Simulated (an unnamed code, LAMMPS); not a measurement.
# Glassy 69SiO2-19Al2O3-6SrO-6Li2O (mol %) (106 atoms): cheaper and dearer calculations compared, part 2 of 3

One fixed geometry of glassy 69SiO2-19Al2O3-6SrO-6Li2O (mol %) (106 atoms) is solved on a ladder of settings. A setting counts as converged where the r.m.s. difference of forces stays under 1 % of the r.m.s. force.

unnamed code; Kohn-Sham DFT, PBE, PAW (set soft_2), plane waves.

The cell: 22 Si, 12 Al, 2 Sr, 4 Li and 66 O. The quench rate of 50 K/ps is many orders above laboratory rates. The starting topology of bonds comes from the classical model. Sampling is at Γ alone, for a cell whose shortest periodic width is 12 Å.

So far. Step 4 (Functional BLYP): Forces differ from the reference by 34 meV/Å r.m.s., 2.6 % of their size; the pressure by +1.2 GPa and the gap by -0.011 eV.

### Step 5. JTH PAW set (1380 eV)

The potentials are swapped, which tests an error that a higher cutoff doesn't remove. Both sets freeze the same number of core electrons. Besides, the cutoff goes from 420 to 1380 eV.

This step: Kohn-Sham DFT, PBE, PAW (jth set), plane waves (unnamed code).

Input file input.yaml:

```yaml
crystal:
  lattice:
    - [11.6585, 0.0, 0.0]
    - [0.0, 11.6585, 0.0]
    - [0.0, 0.0, 11.6585]
  atoms:
    [... the 106 atom lines of step 3 ...]
kpoints:
  mp_grid: { grid: [1, 1, 1] }
hamiltonian:
  xc: pbe
  pseudopotentials: { kind: paw, source: jth }
scf:
  occupations: { method: fixed }
output:
  forces: true
  stress: true
  populations: true
  dos:
    method: { smearing: { sigma: 0.1 } }
    de: 0.1
    projected: { site_lists: { Al: [Al], Li: [Li], O: [O], Si: [Si], Sr: [Sr] } }
  eigenvalues: true
```

The run is started by

```
> dft run input.yaml --threads 8 --pin off --max-ram 15872MiB --backend cpu --events-out ev --progress --plain --runs-dir out
```

Numbers of over 12 decimals in the logs are rounded to 6 here.

Output:

```text
Warning: <dir> the checks of this Si dataset prove no rule for summing its radial tables, as where they were carried onto another mesh than they were made on, and Gregory's rule is taken, under which a leading mesh point left out moves its sums only by what lay on the interval it spanned. [...]
Warning: <dir> the checks of this Al dataset prove no rule for summing its radial tables, as where they were carried onto another mesh than they were made on, and Gregory's rule is taken, under which a leading mesh point left out moves its sums only by what lay on the interval it spanned. [...]
Warning: <dir> the checks of this Sr dataset prove no rule for summing its radial tables, as where they were carried onto another mesh than they were made on, and Gregory's rule is taken, under which a leading mesh point left out moves its sums only by what lay on the interval it spanned. [...]
Warning: <dir> the checks of this Li dataset prove no rule for summing its radial tables, as where they were carried onto another mesh than they were made on, and Gregory's rule is taken, under which a leading mesh point left out moves its sums only by what lay on the interval it spanned. [...]
Warning: <dir> the checks of this O dataset prove no rule for summing its radial tables, as where they were carried onto another mesh than they were made on, and Gregory's rule is taken, under which a leading mesh point left out moves its sums only by what lay on the interval it spanned. [...]
Sr: projections on atomic orbitals take those of the free atom [Ar 3d10] 4s2 4p6 4d0 5s2, of charge +0.00 (hamiltonian.pseudopotentials.projection_atoms); the dataset's partial waves leave at most 1.9e-6 of an orbital's norm unspanned inside its sphere
[...]
Crystal: 106 atoms, lattice volume = 1584.631 Å³
Basis set: ecut = 1380 eV, 184307 PW (Γ), exchange–correlation on 360×360×360 points (8 copies of the dense FFT grid, shifted against one another)
Bands: 382, of which v1, the nominal top of the filled ones, is band 276 counted from 1 (275 counted from 0)
Symmetry: 1 space group operations
[...]
k-points: 1
[...]
SCF iter   1: F=—  HF=-65976.277720 eV  |F-HF|=—  |Δ(HF+E_count)|=         —  Δρ=1.16e-1  dr2=2.18e2  ethr=3.10e-3  ⟨swp⟩=5.0  Hψ=1942  notcnv=0  defer=104
[...]
SCF iter  12: F=—  HF=-65909.653337 eV  |F-HF|=—  |Δ(HF+E_count)|=   3.50e-7  Δρ=3.24e-6  dr2=1.66e-7  ethr=2.75e-10  ⟨swp⟩=4.0  Hψ=663  notcnv=0  defer=104
SCF iter  13: F=-65909.653337 eV  HF=-65909.653337 eV  |F-HF|=4.30e-8  |Δ(HF+E_count)|=   2.14e-8  Δρ=1.77e-6  dr2=4.17e-8  ethr=1.81e-11  ⟨swp⟩=27.0  Hψ=4016  notcnv=0
SCF 1 converged in 13 iterations: F = -65909.653337 eV  dr2 = 4.17e-8
[...]
SCF converged after 13 iterations
Free energy (F): -65909.653337 eV
[...]
Internal energy: -65909.653337 eV  (E = F + TS)
E sigma→0 (E₀):  -65909.653337 eV
Fermi energy:    2.618955 eV
[...]
Σ components = -65909.653337   (vs F -65909.653337, Δ=0.00e0)
--- Forces (eV/Å), atoms counted from 1 ---
  atom   1  Si    -0.80388072    -3.89191169     0.46371536
  atom   2  Si     2.83576852    -2.06697108    -2.37244231
  atom   3  Si    -2.60820083     2.06533273    -2.74894019
  atom   4  Si    -1.79840380    -2.39338604     0.04136134
[...]
atom 106  O     -0.46992216     1.41824139    -0.78652123
  max |Σ_I F_I| component: 4.42e-5 eV/Å
--- Stress (GPa, compression-positive) ---
        3.113234      -0.413008      -0.826526
       -0.413008       1.556183       0.705003
       -0.826526       0.705003       3.146827
  P = ⅓ Tr σ = 2.6054 GPa (26.054 kbar)
--- Band table (eV) ---
[...]
--- Löwdin populations: 106 sites ---
  site symbol       q [e]
     0     Si      2.1342
     1     Si      2.1874
     2     Si      2.1923
[...]
105      O      6.8396
  spilling = 0.010295 (of n_electrons = 552.000000)
```

Run time: 1.9 min. Hardware: 8 threads of Arm Neoverse V1, shared host; peak memory 13 GiB; 15 min of CPU time.

Notices of the run: radial quadrature taken.

Keys that differ from the reference: hamiltonian.pseudopotentials.kind = "paw" and hamiltonian.pseudopotentials.source = "jth".

Forces differ from the reference by 96 meV/Å r.m.s., 7.4 % of their size; the pressure by -0.75 GPa. It took 1.9 min and 13 cycles; the reference's time can't be set against it, since the two runs asked for unlike analyses.

### Step 6. Dispersion D3(BJ)+ATM

Semilocal functionals miss long-range dispersion, so a term for it is added. Such a term doesn't depend on the density, so the levels stay.

This step: Kohn-Sham DFT, PBE+D3(BJ) with three-body term, PAW (set soft_2), plane waves (unnamed code).

Changes to input.yaml since step 5:

```diff
@@ -11,3 +11,3 @@
   xc: pbe
-  pseudopotentials: { kind: paw, source: jth }
+  dispersion: d3bjatm
 scf:
@@ -17,3 +17,3 @@
   stress: true
-  populations: true
+  populations: intrinsic
   dos:
```

Output:

```text
[...]
Crystal: 106 atoms, lattice volume = 1584.631 Å³
Basis set: ecut = 420 eV, 31103 PW (Γ), exchange–correlation on 160×160×160 points (8 copies of the dense FFT grid, shifted against one another)
Bands: 382, of which v1, the nominal top of the filled ones, is band 276 counted from 1 (275 counted from 0)
Symmetry: 1 space group operations
[...]
k-points: 1
[...]
SCF iter   1: F=—  HF=-65929.971839 eV  |F-HF|=—  |Δ(HF+E_count)|=         —  Δρ=1.83e-3  dr2=6.23e-2  ethr=1.77e-3  ⟨swp⟩=5.0  Hψ=1518  notcnv=0  defer=103
[...]
SCF iter   8: F=—  HF=-65929.984482 eV  |F-HF|=—  |Δ(HF+E_count)|=   6.86e-7  Δρ=6.11e-6  dr2=4.84e-7  ethr=1.97e-10  ⟨swp⟩=2.0  Hψ=551  notcnv=0  defer=104
SCF iter   9: F=-65929.984482 eV  HF=-65929.984482 eV  |F-HF|=5.05e-9  |Δ(HF+E_count)|=   6.35e-8  Δρ=1.10e-6  dr2=2.20e-8  ethr=1.81e-11  ⟨swp⟩=21.0  Hψ=2833  notcnv=0
SCF 1 converged in 9 iterations: F = -65929.984482 eV  dr2 = 2.20e-8
[...]
SCF converged after 9 iterations
Free energy (F): -65929.984482 eV
[...]
Internal energy: -65929.984482 eV  (E = F + TS)
E sigma→0 (E₀):  -65929.984482 eV
Fermi energy:    2.621685 eV
[...]
Σ components = -65929.984482   (vs F -65929.984482, Δ=0.00e0)
--- Forces (eV/Å), atoms counted from 1 ---
  atom   1  Si    -0.85905902    -4.01297660     0.46214807
  atom   2  Si     2.90599007    -2.05291459    -2.45618052
  atom   3  Si    -2.63592518     2.11338912    -2.75329737
  atom   4  Si    -1.86533342    -2.50873119     0.11906421
[...]
atom 106  O     -0.17748722     1.26673869    -0.67031306
  max |Σ_I F_I| component: 8.83e-5 eV/Å
--- Stress (GPa, compression-positive) ---
        2.552956      -0.377310      -0.841471
       -0.377306       0.999306       0.729906
       -0.841470       0.729909       2.487738
  P = ⅓ Tr σ = 2.0133 GPa (20.133 kbar)
--- Band table (eV) ---
[...]
--- intrinsic populations: 106 sites ---
  site symbol       q [e]
     0     Si      2.2042
     1     Si      2.2567
     2     Si      2.2731
[...]
105      O      6.9335
  spilling = -0.000000 (of n_electrons = 552.000000)
```

Elapsed: 15 s, on 8 threads; peak memory 2.1 GiB.

Forces differ from the reference by 9.1 meV/Å r.m.s., 0.71 % of their size; the pressure by -1.3 GPa.

### Step 7. Accuracy high

The program's preset is set to high. The cutoff stays at 420 eV, so this doesn't test the plane-wave basis.

This step: Kohn-Sham DFT, PBE, PAW (set soft_2), plane waves (unnamed code).

Changes to input.yaml since step 6:

```diff
@@ -11,3 +11,2 @@
   xc: pbe
-  dispersion: d3bjatm
 scf:
@@ -23 +22,2 @@
   eigenvalues: true
+accuracy: high
```

Output:

```text
[...]
Crystal: 106 atoms, lattice volume = 1584.631 Å³
Basis set: ecut = 420 eV, 31103 PW (Γ), exchange–correlation on 180×180×180 points (8 copies of the dense FFT grid, shifted against one another)
Bands: 382, of which v1, the nominal top of the filled ones, is band 276 counted from 1 (275 counted from 0)
Symmetry: 1 space group operations
[...]
k-points: 1
[...]
SCF iter   1: F=—  HF=-65916.771667 eV  |F-HF|=—  |Δ(HF+E_count)|=         —  Δρ=1.83e-3  dr2=6.23e-2  ethr=1.77e-3  ⟨swp⟩=5.0  Hψ=1518  notcnv=0  defer=103
[...]
SCF iter  10: F=—  HF=-65916.783861 eV  |F-HF|=—  |Δ(HF+E_count)|=   1.10e-8  Δρ=7.74e-7  dr2=7.76e-9  ethr=3.97e-12  ⟨swp⟩=2.0  Hψ=551  notcnv=0
SCF iter  11: F=-65916.783861 eV  HF=-65916.783861 eV  |F-HF|=1.46e-11  |Δ(HF+E_count)|=   1.21e-9  Δρ=1.93e-7  dr2=5.94e-10  ethr=1.00e-12  ⟨swp⟩=3.0  Hψ=1210  notcnv=0
SCF 1 converged in 11 iterations: F = -65916.783861 eV  dr2 = 5.94e-10
[...]
SCF converged after 11 iterations
Free energy (F): -65916.783861 eV
[...]
Internal energy: -65916.783861 eV  (E = F + TS)
E sigma→0 (E₀):  -65916.783861 eV
Fermi energy:    2.621693 eV
[...]
Σ components = -65916.783861   (vs F -65916.783861, Δ=0.00e0)
--- Forces (eV/Å), atoms counted from 1 ---
  atom   1  Si    -0.83994077    -3.98774263     0.46659797
  atom   2  Si     2.89135002    -2.04236372    -2.46221161
  atom   3  Si    -2.63328447     2.07732042    -2.74899238
  atom   4  Si    -1.86009501    -2.49096689     0.12795583
[...]
atom 106  O     -0.18481030     1.26191317    -0.66813717
  max |Σ_I F_I| component: 4.12e-5 eV/Å
--- Stress (GPa, compression-positive) ---
        3.879558      -0.387806      -0.849685
       -0.387803       2.349724       0.729763
       -0.849684       0.729766       3.850745
  P = ⅓ Tr σ = 3.3600 GPa (33.600 kbar)
--- Band table (eV) ---
[...]
--- intrinsic populations: 106 sites ---
  site symbol       q [e]
     0     Si      2.2042
     1     Si      2.2567
     2     Si      2.2731
[...]
105      O      6.9335
  spilling = 0.000000 (of n_electrons = 552.000000)
```

Wall time 17 s (8 threads); peak memory 2.2 GiB; 2.1 min of CPU time.

Forces differ from the reference by 0.014 meV/Å r.m.s., 0.0011 % of their size, well within a tolerance of 1 %.

### Step 8. Another try, on a changed input

The input is spoilt on purpose; the run shows how that looks.

Input file input.yaml:

```yaml
crystal:
  lattice:
    - [11.6585, 0.0, 0.0]
    - [0.0, 11.6585, 0.0]
    - [0.0, 0.0, 11.6585]
  atoms:
    - { symbol: Si, position: [0.39825, 0.99986, 0.28599], spin: 2.0 }
    - { symbol: Si, position: [0.12796, 0.02821, 0.7849] }
    - { symbol: Si, position: [0.38412, 0.36203, 0.55335] }
    - { symbol: Si, position: [0.44328, 0.78899, 0.43654] }
    - { symbol: Si, position: [0.57804, 0.45737, 0.2899] }
    - { symbol: Si, position: [0.07953, 0.94575, 0.52133] }
    - { symbol: Si, position: [0.73481, 0.09594, 0.51929] }
    - { symbol: Si, position: [0.32203, 0.31717, 0.98943] }
    - { symbol: Si, position: [0.11976, 0.75721, 0.81497] }
    - { symbol: Si, position: [0.88888, 0.67623, 0.33102] }
    - { symbol: Si, position: [0.86821, 0.45687, 0.90338] }
    - { symbol: Si, position: [0.90547, 0.91855, 0.21152] }
    - { symbol: Si, position: [0.98916, 0.29954, 0.17714] }
    - { symbol: Si, position: [0.36505, 0.47988, 0.78597] }
    - { symbol: Si, position: [0.94742, 0.11799, 0.36974] }
    - { symbol: Si, position: [0.1741, 0.96123, 0.14935] }
    - { symbol: Si, position: [0.73484, 0.85567, 0.99694] }
    - { symbol: Si, position: [0.86188, 0.70051, 0.80979] }
    - { symbol: Si, position: [0.20807, 0.46719, 0.17516] }
    - { symbol: Si, position: [0.80099, 0.48331, 0.15882] }
    - { symbol: Si, position: [0.25425, 0.71191, 0.05375] }
    - { symbol: Si, position: [0.52285, 0.20569, 0.38972] }
    - { symbol: Al, position: [0.37937, 0.08141, 0.89214] }
    - { symbol: Al, position: [0.24127, 0.73861, 0.57034] }
    - { symbol: Al, position: [0.54955, 0.94533, 0.83542] }
    - { symbol: Al, position: [0.50031, 0.70062, 0.68107] }
    - { symbol: Al, position: [0.10943, 0.32356, 0.57023] }
    - { symbol: Al, position: [0.11938, 0.38717, 0.82084] }
    - { symbol: Al, position: [0.48008, 0.85639, 0.0683] }
    - { symbol: Al, position: [0.0999, 0.16298, 0.98013] }
    - { symbol: Al, position: [0.10914, 0.53444, 0.4136] }
    - { symbol: Al, position: [0.35129, 0.56259, 0.36251] }
    - { symbol: Al, position: [0.82665, 0.83182, 0.55878] }
    - { symbol: Al, position: [0.65899, 0.64388, 0.47505] }
    - { symbol: Sr, position: [0.81908, 0.13646, 0.83897] }
    - { symbol: Sr, position: [0.68972, 0.4265, 0.68263] }
    - { symbol: Li, position: [0.38499, 0.74776, 0.85931] }
    - { symbol: Li, position: [0.51574, 0.63813, 0.11494] }
    - { symbol: Li, position: [0.52971, 0.1535, 0.64872] }
    - { symbol: Li, position: [0.18154, 0.77876, 0.35067] }
    - { symbol: O, position: [0.85991, 0.14103, 0.47636] }
    - { symbol: O, position: [0.29681, 0.3769, 0.11314] }
    - { symbol: O, position: [0.55111, 0.3254, 0.3237] }
    - { symbol: O, position: [0.03603, 0.94569, 0.17286] }
    - { symbol: O, position: [0.18878, 0.73666, 0.70143] }
    - { symbol: O, position: [0.17673, 0.05397, 0.05092] }
    - { symbol: O, position: [0.68279, 0.95625, 0.91941] }
    - { symbol: O, position: [0.00248, 0.44917, 0.89021] }
    - { symbol: O, position: [0.96216, 0.88235, 0.53665] }
    - { symbol: O, position: [0.38443, 0.41378, 0.90721] }
    - { symbol: O, position: [0.61095, 0.6201, 0.61809] }
    - { symbol: O, position: [0.62107, 0.79926, 0.06041] }
    - { symbol: O, position: [0.35107, 0.71045, 0.36397] }
    - { symbol: O, position: [0.87705, 0.02527, 0.28905] }
    - { symbol: O, position: [0.44042, 0.93723, 0.94324] }
    - { symbol: O, position: [0.37784, 0.19818, 0.98545] }
    - { symbol: O, position: [0.25877, 0.06885, 0.81637] }
    - { symbol: O, position: [0.80225, 0.34535, 0.87198] }
    - { symbol: O, position: [0.39522, 0.75423, 0.56961] }
    - { symbol: O, position: [0.99888, 0.21852, 0.29392] }
    - { symbol: O, position: [0.4722, 0.26584, 0.50776] }
    - { symbol: O, position: [0.79843, 0.76446, 0.91974] }
    - { symbol: O, position: [0.87335, 0.36822, 0.19361] }
    - { symbol: O, position: [0.26266, 0.99335, 0.2515] }
    - { symbol: O, position: [0.99552, 0.70732, 0.81816] }
    - { symbol: O, position: [0.90706, 0.80532, 0.27896] }
    - { symbol: O, position: [0.38989, 0.47028, 0.46537] }
    - { symbol: O, position: [0.20501, 0.60883, 0.50352] }
    - { symbol: O, position: [0.25468, 0.31816, 0.54527] }
    - { symbol: O, position: [0.20736, 0.82711, 0.12277] }
    - { symbol: O, position: [0.82641, 0.90562, 0.09584] }
    - { symbol: O, position: [0.74468, 0.9564, 0.54302] }
    - { symbol: O, position: [0.04662, 0.10458, 0.86039] }
    - { symbol: O, position: [0.42414, 0.91433, 0.40119] }
    - { symbol: O, position: [0.64262, 0.14033, 0.4218] }
    - { symbol: O, position: [0.533, 0.82297, 0.75452] }
    - { symbol: O, position: [0.43762, 0.12035, 0.32702] }
    - { symbol: O, position: [0.8332, 0.49943, 0.028] }
    [... 22 atom lines left out ...]
    - { symbol: O, position: [0.21995, 0.59822, 0.11114] }
    - { symbol: O, position: [0.05328, 0.41768, 0.48422] }
    - { symbol: O, position: [0.66937, 0.4634, 0.1865] }
    - { symbol: O, position: [0.20448, 0.71843, 0.92192] }
    - { symbol: O, position: [0.07109, 0.30906, 0.70651] }
    - { symbol: O, position: [0.00531, 0.62586, 0.37789] }
kpoints:
  mp_grid: { grid: [1, 1, 1] }
hamiltonian:
  xc: pbe
scf:
  occupations: { method: fixed }
  max_iter: 80
output:
  forces: true
```

Output:

```text
Error: inconsistent input (magnetization.spin_polarized): false but per-atom `spin:`, `per_species`, `initial_magnetization`, `magnetic_field`, or `spin_locking` is set
```

Wall time 0.03 s (8 threads); peak memory 0.031 GiB.

The run ended with an error.

The program's message: “Error: inconsistent input (magnetization.spin_polarized): false but per-atom `spin:`, `per_species`, `initial_magnetization`, `magnetic_field`, or `spin_locking` is set”

The fault in the input: a moment without spin polarisation (crystal.atoms[0].spin = 2.0). The fix is to switch spin polarisation on, or take the moment out.

### Step 9. All settings compared

Differences are against the plane-wave reference (Kohn-Sham DFT, PBE, PAW (set soft_2), plane waves), whose r.m.s. force component is 1.29 eV/Å. Energies are set beside the reference only for runs with its functional, potentials and electron count. Times are for 8 threads of Arm Neoverse V1, shared host. The reference's time includes ELF and grids, which some other runs skip.

```csv
run,"Δ force, r.m.s. (meV/Å)",share of r.m.s. force (%),Δ energy (meV/atom),Δ pressure (GPa),Δ gap (eV),cycles,time,host memory (GiB)
reference,-,-,-,-,-,9,15 s,2.0
functional BLYP,33.6,2.61,-,1.21,-0.0115,10,15 s,2.0
JTH PAW set (1380 eV),95.5,7.42,-,-0.755,5.0e-4,13,1.9 min,13
dispersion D3(BJ)+ATM,9.13,0.709,-,-1.35,0,9,15 s,2.1
accuracy high,0.014,0.0011,0,0,0,11,17 s,2.2
```

(Continued in part 3 of 3.)

[Logs are printed without paths, hosts, clocks, repeated set-up lines and the standing remarks that a program may print on its own settings, such as how far it seeks lower states.]

[Hosts, paths, dates, database ids (printed as entryN), source tags and the programs' standing remarks are cut or masked in the printed files.]
